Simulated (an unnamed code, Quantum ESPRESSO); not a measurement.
# KMgI3 (invented, perovskite type): band edges in two programs

How far can the band-edge numbers of KMgI3 (invented, perovskite type) be trusted? Compute them twice, with different programs.

Method: DFT PBE, scalar-relativistic, plane waves, GBRV ultrasoft pseudopotentials, in the first sound run; inputs show where later runs differ, in Quantum ESPRESSO 7.5 and the unnamed code.

### 1. The structure

It takes space group Pm-3m (No. 221, cubic). Conventional cell: a = 5.849 Å, b = 5.849 Å, c = 5.849 Å, α = 90.00°, β = 90.00°, γ = 90.00°. Nearest to K lie 12 I at 4.14 Å. Nearest to Mg lie 6 I at 2.92 Å. I has 2 Mg at 2.92 Å and 4 K at 4.14 Å nearest. Farther neighbours and most contacts between anions are not listed.

### 2. Ground state, Quantum ESPRESSO

The self-consistent density of the unstrained cell, on which its band runs build.

The input, scf.in:

```
&CONTROL
  calculation = 'scf'
  prefix      = 'x'
  outdir      = './tmp'
  pseudo_dir  = './pseudo'
  tprnfor     = .true.
  tstress     = .true.
/
&SYSTEM
  ibrav       = 0
  nat         = 5
  ntyp        = 3
  ecutwfc     = 45.0
  ecutrho     = 270.0
  occupations = 'fixed'
  nbnd        = 22
/
&ELECTRONS
  conv_thr         = 1.0d-12
  mixing_beta      = 0.7
  electron_maxstep = 100
/
ATOMIC_SPECIES
 K      39.0983  K.upf
 Mg     24.3050  Mg.upf
 I     126.9045  I.upf
CELL_PARAMETERS angstrom
     5.848614860    0.000000000    0.000000000
     0.000000000    5.848614860    0.000000000
     0.000000000    0.000000000    5.848614860
ATOMIC_POSITIONS crystal
 K      0.000000000   0.000000000   0.000000000
 Mg     0.500000000   0.500000000   0.500000000
 I      0.500000000   0.500000000   0.000000000
 I      0.500000000   0.000000000   0.500000000
 I      0.000000000   0.500000000   0.500000000
K_POINTS automatic
 4 4 4 0 0 0
```

The run is started by

```console
OMP_NUM_THREADS=1 mpirun -n 4 pw.x -nk 4 -in scf.in > scf.out
```

Log:

```text
Program PWSCF v.7.5

     This program is part of the open-source Quantum ESPRESSO suite
     for quantum simulation of materials; please cite
         "P. Giannozzi et al., J. Phys.:Condens. Matter 21 395502 (2009);
         "P. Giannozzi et al., J. Phys.:Condens. Matter 29 465901 (2017);
         "P. Giannozzi et al., J. Chem. Phys. 152 154105 (2020);
     in publications or presentations arising from this work. More details at

     Message from routine setup:
     using ibrav=0 with symmetry is DISCOURAGED, use correct ibrav instead

     G-vector sticks info
     --------------------
     sticks:   dense  smooth     PW     G-vecs:    dense   smooth      PW
     Sum        2617    1749    505               101073    54963    8409

     Using Slab Decomposition

     bravais-lattice index     =            0
     lattice parameter (alat)  =      11.0523  a.u.
     unit-cell volume          =    1350.0681 (a.u.)^3
     number of atoms/cell      =            5
     number of atomic types    =            3
     number of electrons       =        40.00
     number of Kohn-Sham states=           22
     kinetic-energy cutoff     =      45.0000  Ry
     charge density cutoff     =     270.0000  Ry
     scf convergence threshold =      1.0E-12
     mixing beta               =       0.7000
     number of iterations used =            8  plain     mixing
     Exchange-correlation= SLA  PW   PBE  PBE
                           (   1   4   3   4   0   0   0)

     celldm(1)=  11.052280  celldm(2)=   0.000000  celldm(3)=   0.000000
     celldm(4)=   0.000000  celldm(5)=   0.000000  celldm(6)=   0.000000

     crystal axes: (cart. coord. in units of alat)
               a(1) = (   1.000000   0.000000   0.000000 )
               a(2) = (   0.000000   1.000000   0.000000 )
               a(3) = (   0.000000   0.000000   1.000000 )

     reciprocal axes: (cart. coord. in units 2 pi/alat)
               b(1) = (  1.000000  0.000000  0.000000 )
               b(2) = (  0.000000  1.000000  0.000000 )
               b(3) = (  0.000000  0.000000  1.000000 )

     PseudoPot. # 1 for K  read from file:
     ./pseudo/K.upf
     Pseudo is Ultrasoft + core correction, Zval =  9.0
     Using radial grid of  841 points,  6 beta functions with:
                l(1) =   0
                l(2) =   0
                l(3) =   1
                l(4) =   1
                l(5) =   2
                l(6) =   2
     Q(r) pseudized with  6 coefficients,  rinner =    1.500   1.500   1.500
                                                       1.500   1.500

     PseudoPot. # 2 for Mg read from file:
     ./pseudo/Mg.upf
     Pseudo is Ultrasoft, Zval = 10.0
     Using radial grid of  821 points,  7 beta functions with:
                l(1) =   0
                l(2) =   0
                l(3) =   0
                l(4) =   1
                l(5) =   1
                l(6) =   2
                l(7) =   2
     Q(r) pseudized with  8 coefficients,  rinner =    1.200   1.200   1.200
                                                       1.200   1.200

     PseudoPot. # 3 for I  read from file:
     ./pseudo/I.upf
     Pseudo is Ultrasoft + core correction, Zval =  7.0
     Using radial grid of  893 points,  6 beta functions with:
                l(1) =   0
                l(2) =   0
                l(3) =   1
                l(4) =   1
                l(5) =   2
                l(6) =   2
     Q(r) pseudized with  8 coefficients,  rinner =    1.500   1.500   1.500
                                                       1.500   1.500

     atomic species   valence    mass     pseudopotential
     K                 9.00    39.09830     K ( 1.00)
     Mg               10.00    24.30500     Mg( 1.00)
     I                 7.00   126.90450     I ( 1.00)

     48 Sym. Ops., with inversion, found

   Cartesian axes

     site n.     atom                  positions (alat units)
         1        K      tau(   1) = (   0.0000000   0.0000000   0.0000000  )
         2        Mg     tau(   2) = (   0.5000000   0.5000000   0.5000000  )
         3        I      tau(   3) = (   0.5000000   0.5000000   0.0000000  )
         4        I      tau(   4) = (   0.5000000   0.0000000   0.5000000  )
         5        I      tau(   5) = (   0.0000000   0.5000000   0.5000000  )

     number of k points=    10
                       cart. coord. in units 2pi/alat
        k(    1) = (   0.0000000   0.0000000   0.0000000), wk =   0.0312500
        k(    2) = (   0.0000000   0.0000000   0.2500000), wk =   0.1875000
        k(    3) = (   0.0000000   0.0000000  -0.5000000), wk =   0.0937500
        k(    4) = (   0.0000000   0.2500000   0.2500000), wk =   0.3750000
        k(    5) = (   0.0000000   0.2500000  -0.5000000), wk =   0.3750000
        k(    6) = (   0.0000000  -0.5000000  -0.5000000), wk =   0.0937500
        k(    7) = (   0.2500000   0.2500000   0.2500000), wk =   0.2500000
        k(    8) = (   0.2500000   0.2500000  -0.5000000), wk =   0.3750000
        k(    9) = (   0.2500000  -0.5000000  -0.5000000), wk =   0.1875000
        k(   10) = (  -0.5000000  -0.5000000  -0.5000000), wk =   0.0312500

     Dense  grid:   101073 G-vectors     FFT dimensions: (  60,  60,  60)

     Smooth grid:    54963 G-vectors     FFT dimensions: (  48,  48,  48)

     Check: negative core charge=   -0.000002

     Initial potential from superposition of free atoms

     starting charge      39.1960, renormalised to      40.0000
     Starting wfcs are   25 randomized atomic wfcs

     per-process dynamical memory:    75.6 Mb

     Self-consistent Calculation

     iteration #  1     ecut=    45.00 Ry     beta= 0.70
     Davidson diagonalization with overlap
     ethr =  1.00E-02,  avg # of iterations =  2.8

     Threshold (ethr) on eigenvalues was too large:
     Diagonalizing with lowered threshold

     Davidson diagonalization with overlap
     ethr =  5.85E-04,  avg # of iterations =  2.7

     total energy              =    -379.62054603 Ry
     estimated scf accuracy    <       0.22019102 Ry

     iteration #  2     ecut=    45.00 Ry     beta= 0.70
     Davidson diagonalization with overlap
     ethr =  5.50E-04,  avg # of iterations =  3.6

     total energy              =    -379.68186601 Ry
     estimated scf accuracy    <       0.01676855 Ry

     iteration #  3     ecut=    45.00 Ry     beta= 0.70
     Davidson diagonalization with overlap
     ethr =  4.19E-05,  avg # of iterations =  5.7

     total energy              =    -379.68570229 Ry
     estimated scf accuracy    <       0.00082011 Ry

     iteration #  4     ecut=    45.00 Ry     beta= 0.70
     Davidson diagonalization with overlap
     ethr =  2.05E-06,  avg # of iterations =  6.1

     total energy              =    -379.68593381 Ry
     estimated scf accuracy    <       0.00005799 Ry

     iteration #  5     ecut=    45.00 Ry     beta= 0.70
     Davidson diagonalization with overlap
     ethr =  1.45E-07,  avg # of iterations =  5.3

     total energy              =    -379.68596530 Ry
     estimated scf accuracy    <       0.00000062 Ry

     iteration #  6     ecut=    45.00 Ry     beta= 0.70
     Davidson diagonalization with overlap
     ethr =  1.54E-09,  avg # of iterations = 10.1

     total energy              =    -379.68596857 Ry
     estimated scf accuracy    <       0.00000009 Ry

     iteration #  7     ecut=    45.00 Ry     beta= 0.70
     Davidson diagonalization with overlap
     ethr =  2.13E-10,  avg # of iterations =  4.6

     total energy              =    -379.68596859 Ry
     estimated scf accuracy    <          8.6E-09 Ry

     iteration #  8     ecut=    45.00 Ry     beta= 0.70
     Davidson diagonalization with overlap
     ethr =  2.15E-11,  avg # of iterations =  4.4

     total energy              =    -379.68596860 Ry
     estimated scf accuracy    <          7.9E-11 Ry

     iteration #  9     ecut=    45.00 Ry     beta= 0.70
     Davidson diagonalization with overlap
     ethr =  1.97E-13,  avg # of iterations =  9.7

     total energy              =    -379.68596860 Ry
     estimated scf accuracy    <          1.4E-11 Ry

     iteration # 10     ecut=    45.00 Ry     beta= 0.70
     Davidson diagonalization with overlap
     ethr =  1.00E-13,  avg # of iterations =  2.3

     total energy              =    -379.68596860 Ry
     estimated scf accuracy    <          6.4E-12 Ry

     iteration # 11     ecut=    45.00 Ry     beta= 0.70
     Davidson diagonalization with overlap
     ethr =  1.00E-13,  avg # of iterations =  1.0

     End of self-consistent calculation

          k = 0.0000 0.0000 0.0000 (  6931 PWs)   bands (ev):

   -73.4120 -40.1727 -40.1727 -40.1727 -27.2598 -10.7143 -10.7143 -10.7143
    -9.3211  -8.5381  -8.5381  -0.4450  -0.4450  -0.4450   1.7603   1.7603
     1.7603   2.0860   2.0860   2.0860   3.7632   5.9323

          k = 0.0000 0.0000 0.2500 (  6896 PWs)   bands (ev):

   -73.4120 -40.1727 -40.1727 -40.1727 -27.2598 -10.7202 -10.7140 -10.7140
    -9.2251  -8.6402  -8.5350  -0.3656  -0.3354  -0.3354   1.4157   1.5769
     1.5769   1.6396   1.9829   1.9829   4.6883   6.6106

          k = 0.0000 0.0000-0.5000 (  6848 PWs)   bands (ev):

   -73.4120 -40.1727 -40.1727 -40.1727 -27.2597 -10.7260 -10.7136 -10.7136
    -9.0701  -8.8016  -8.5319  -0.2133  -0.1979  -0.1979   0.8659   1.3218
     1.3218   1.5284   1.9423   1.9423   5.9366   7.4011

          k = 0.0000 0.2500 0.2500 (  6889 PWs)   bands (ev):

   -73.4120 -40.1727 -40.1727 -40.1727 -27.2597 -10.7200 -10.7175 -10.7137
    -9.1386  -8.6656  -8.5943  -0.8308  -0.2162   0.3025   0.7924   1.4566
     1.5196   1.7495   1.7835   2.1548   5.2459   7.1076

          k = 0.0000 0.2500-0.5000 (  6856 PWs)   bands (ev):

   -73.4120 -40.1727 -40.1727 -40.1727 -27.2597 -10.7234 -10.7172 -10.7133
    -8.9933  -8.7925  -8.6109  -0.9852  -0.0623   0.4491   0.7367   1.2219
     1.3169   1.6443   1.7813   2.1775   6.3460   7.6132

          k = 0.0000-0.5000-0.5000 (  6872 PWs)   bands (ev):

   -73.4120 -40.1727 -40.1727 -40.1727 -27.2597 -10.7209 -10.7209 -10.7130
    -8.8231  -8.7834  -8.7834  -1.2744   0.1238   0.1859   1.2456   1.2456
     1.3120   1.3120   1.5789   2.5565   7.5413   7.9137

          k = 0.2500 0.2500 0.2500 (  6899 PWs)   bands (ev):

   -73.4120 -40.1727 -40.1727 -40.1727 -27.2597 -10.7196 -10.7164 -10.7164
    -9.0632  -8.6635  -8.6635  -1.2801   0.3838   0.3838   0.7010   1.0305
     1.0305   2.1315   2.1622   2.1622   5.5882   7.2127

          k = 0.2500 0.2500-0.5000 (  6886 PWs)   bands (ev):

   -73.4120 -40.1727 -40.1727 -40.1727 -27.2597 -10.7212 -10.7170 -10.7152
    -8.9332  -8.7875  -8.6614  -1.5162   0.4312   0.6074   0.6174   0.6780
     1.3360   2.0289   2.1538   2.2631   6.5273   7.2242

          k = 0.2500-0.5000-0.5000 (  6920 PWs)   bands (ev):

   -73.4120 -40.1727 -40.1727 -40.1727 -27.2597 -10.7189 -10.7189 -10.7151
    -8.8026  -8.7825  -8.7825  -1.8210   0.2387   0.5629   0.5629   0.9330
     1.5860   2.1407   2.1407   2.5664   6.8716   7.4245

          k =-0.5000-0.5000-0.5000 (  6872 PWs)   bands (ev):

   -73.4120 -40.1727 -40.1727 -40.1727 -27.2597 -10.7169 -10.7169 -10.7169
    -8.7816  -8.7816  -8.7816  -2.1627   0.2938   0.2938   0.2938   1.5931
     1.5931   2.5765   2.5765   2.5765   6.3655   6.9444

     highest occupied, lowest unoccupied level (ev):     2.5765    3.7632

!    total energy              =    -379.68596860 Ry
     estimated scf accuracy    <          3.3E-13 Ry

     The total energy is the sum of the following terms:
     one-electron contribution =    -159.14269629 Ry
     hartree contribution      =      87.04837101 Ry
     xc contribution           =    -171.26429321 Ry
     ewald contribution        =    -136.32735011 Ry

     convergence has been achieved in  11 iterations

     Forces acting on atoms (cartesian axes, Ry/au):

     atom    1 type  1   force =     0.00000000    0.00000000    0.00000000
     atom    2 type  2   force =     0.00000000    0.00000000    0.00000000
     atom    3 type  3   force =     0.00000000    0.00000000    0.00000000
     atom    4 type  3   force =     0.00000000    0.00000000    0.00000000
     atom    5 type  3   force =     0.00000000    0.00000000    0.00000000

     Total force =     0.000000     Total SCF correction =     0.000000

     Computing stress (Cartesian axis) and pressure

          total   stress  (Ry/bohr**3)                   (kbar)     P=        0.03
   0.00000023   0.00000000   0.00000000            0.03        0.00        0.00
   0.00000000   0.00000023   0.00000000            0.00        0.03        0.00
   0.00000000   0.00000000   0.00000023            0.00        0.00        0.03

     Writing all to output data dir ./tmp/x.save/ :
     XML data file, charge density, pseudopotentials, collected wavefunctions

   JOB DONE.
```

It took 21 s on 4 MPI ranks of Arm Neoverse V2, shared host; peak memory 0.2 GiB.

Numbers from this step:

```
free energy                  : -5165.8908 eV
energy per atom              : -1033.1782 eV
volume per atom              : 40.01 Å³
pressure                     : 0.003000 GPa
gap on the ground-state mesh : 1.187 eV
```

At this level the gap is 1.19 eV on the k-mesh of the self-consistent run, which can miss the band edges.

(Continued in part 2 of 5.)

[Launcher and loader lines and one remark on files are left out of these logs.]

[Logs are printed without paths, hosts, clocks, repeated set-up lines and the standing remarks that a program may print on its own settings, such as how far it seeks lower states.]

[Hosts, paths, dates, database ids (printed as entryN), source tags and the programs' standing remarks are cut or masked in the printed files.]
